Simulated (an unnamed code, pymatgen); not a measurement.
# What does NaBr₆N look like in a diffractometer?

Space group R-3m (no. 166), a = 10.0378 Å, c = 6.6654 Å.

```
site  atom       x       y       z
 18h    Br  0.2159  0.7841  0.4742
  3b    Na       0       0     1/2
  3a     N       0       0       0
```

The structure is made up (other elements in a known structure type) and was relaxed with DFT (PBEsol) in that symmetry; it need not be stable.

Give the powder pattern for Cu Kα (mean) X-rays, λ = 1.54184 Å, 2θ from 10° to 50° (all lines; isotropic B of 0.96 Å² (Br), 1.34 Å² (Na) and 1.59 Å² (N)).

| 2θ (°) | d (Å) | I | hkl |
| --- | --- | --- | --- |
| 16.761 | 5.2895 | 2.2 | 101 |
| 17.672 | 5.0189 | 0.1 | 110 |
| 24.449 | 3.6408 | 53.3 | 021 |
| 28.687 | 3.1119 | 9.8 | 012 |
| 30.329 | 2.9470 | 100.0 | 211 |
| 30.859 | 2.8977 | 24.3 | 300 |
| 33.895 | 2.6447 | 1.6 | 202 |
| 35.782 | 2.5094 | 4.6 | 220 |
| 38.475 | 2.3398 | 63.3 | 122 |
| 39.757 | 2.2672 | 18.0 | 131 |
| 40.605 | 2.2218 | 17.2 | 003 |
| 43.815 | 2.0662 | 7.1 | 401 |
| 44.600 | 2.0316 | 0.1 | 113 |
| 46.488 | 1.9534 | 1.9 | 312 |
| 47.593 | 1.9106 | 2.4 | 321 |
| 47.957 | 1.8970 | 0.6 | 410 |

The strongest lines are 211 at 30.33°, 122 at 38.48° and 021 at 24.45°. These are simulated lines (pymatgen; kinematic powder X-ray diffraction, neutral independent atoms without anomalous dispersion, Lorentz-polarisation factor of an unpolarised beam without monochromator). In this Laue class inequivalent planes fall at the same angle; a line is named by one strong member, which may differ between radiations.

Intensity goes as |F|² × multiplicity × Lorentz-polarisation factor, with F = Σ f exp(−B s²) × Σ exp 2πi(hx + ky + lz) over the elements, s = sin θ/λ (f in electrons):

| hkl | s (Å⁻¹) | Br: f·T × phase sum | Na: f·T × phase sum | N: f·T × phase sum | abs F | m | LP | I |
| --- | --- | --- | --- | --- | --- | --- | --- | --- |
| 211 | 0.170 | 28.36 × (-10.08) | 8.43 × (-3.00) | 4.83 × (3.00) | 296.7 | 12 | 26.4 | 100.0 |
| 401 | 0.242 | 24.56 × (-6.39) | 7.13 × (-3.00) | 3.59 × (3.00) | 167.5 | 6 | 11.8 | 7.1 |
| 122 | 0.214 | 25.99 × (10.42) | 7.64 × (3.00) | 4.05 × (3.00) | 305.8 | 12 | 15.7 | 63.3 |

For 211, |F| is 54 % of what all atoms in phase would give; for 401 it is 35 %.

Give the powder pattern for neutrons of λ = 1.225 Å, 2θ from 5° to 45° (lines of intensity 2 or more; isotropic B of 0.35 Å² (Br), 0.37 Å² (Na) and 0.38 Å² (N)).

```tsv
2θ (°)	d (Å)	I	hkl
13.299	5.2895	14.9	101
14.020	5.0189	18.1	110
19.370	3.6408	55.7	021
23.991	2.9470	34.7	211
24.406	2.8977	2.9	300
28.255	2.5094	15.4	220
30.351	2.3398	100.0	122
31.347	2.2672	32.9	131
32.005	2.2218	10.3	003
34.488	2.0662	2.2	401
35.093	2.0316	3.7	113
37.396	1.9106	9.8	321
37.675	1.8970	9.3	410
39.323	1.8204	20.8	042
40.655	1.7632	34.8	303
41.944	1.7113	2.1	232
42.702	1.6823	12.0	051
42.953	1.6730	52.0	330
43.957	1.6366	7.6	104
```

The strongest lines are 122 at 30.35°, 021 at 19.37° and 330 at 42.95°. These are simulated lines (pymatgen; kinematic powder neutron diffraction, constant wavelength, bound coherent scattering lengths of natural elements, Lorentz factor 1/(sin² θ cos θ), nuclear scattering alone). In this Laue class inequivalent planes fall at the same angle; a line is named by one strong member, which may differ between radiations.

Intensity goes as |F|² × multiplicity × Lorentz factor, with F = Σ b exp(−B s²) × Σ exp 2πi(hx + ky + lz) over the elements, s = sin θ/λ (b in fm):

| hkl | s (Å⁻¹) | Br: b·T × phase sum | Na: b·T × phase sum | N: b·T × phase sum | abs F | m | L | I |
| --- | --- | --- | --- | --- | --- | --- | --- | --- |
| 122 | 0.214 | 6.69 × (10.42) | 3.57 × (3.00) | 9.20 × (3.00) | 108.0 | 12 | 15.1 | 100.0 |
| 321 | 0.262 | 6.63 × (3.66) | 3.54 × (-3.00) | 9.12 × (3.00) | 41.0 | 12 | 10.3 | 9.8 |
| 042 | 0.275 | 6.62 × (7.62) | 3.53 × (3.00) | 9.10 × (3.00) | 88.3 | 6 | 9.4 | 20.8 |

For 122, |F| is 68 % of what all atoms in phase would give; for 321 it is 26 %.

Scattering powers: Br Z = 35, b = 6.795 fm, Na Z = 11, b = 3.63 fm and N Z = 7, b = 9.36 fm.

Measured cost of the runs behind these results (NaBr6N), all on 4 threads of Arm Neoverse V2, shared host:

| program | run | level | atoms | k-mesh | cutoff | wall time |
| --- | --- | --- | --- | --- | --- | --- |
| pymatgen | X-ray powder pattern | – | – | – | – | 1.5 s |
| pymatgen | neutron powder pattern | – | – | – | – | 1.3 s |
| unnamed code | cell relaxation | PBEsol | 8 | 5×5×5 | 420 eV | 26 s |

[Logs are printed without paths, hosts, clocks, repeated set-up lines and the standing remarks that a program may print on its own settings, such as how far it seeks lower states.]

[A formula made up here can match a known compound.]
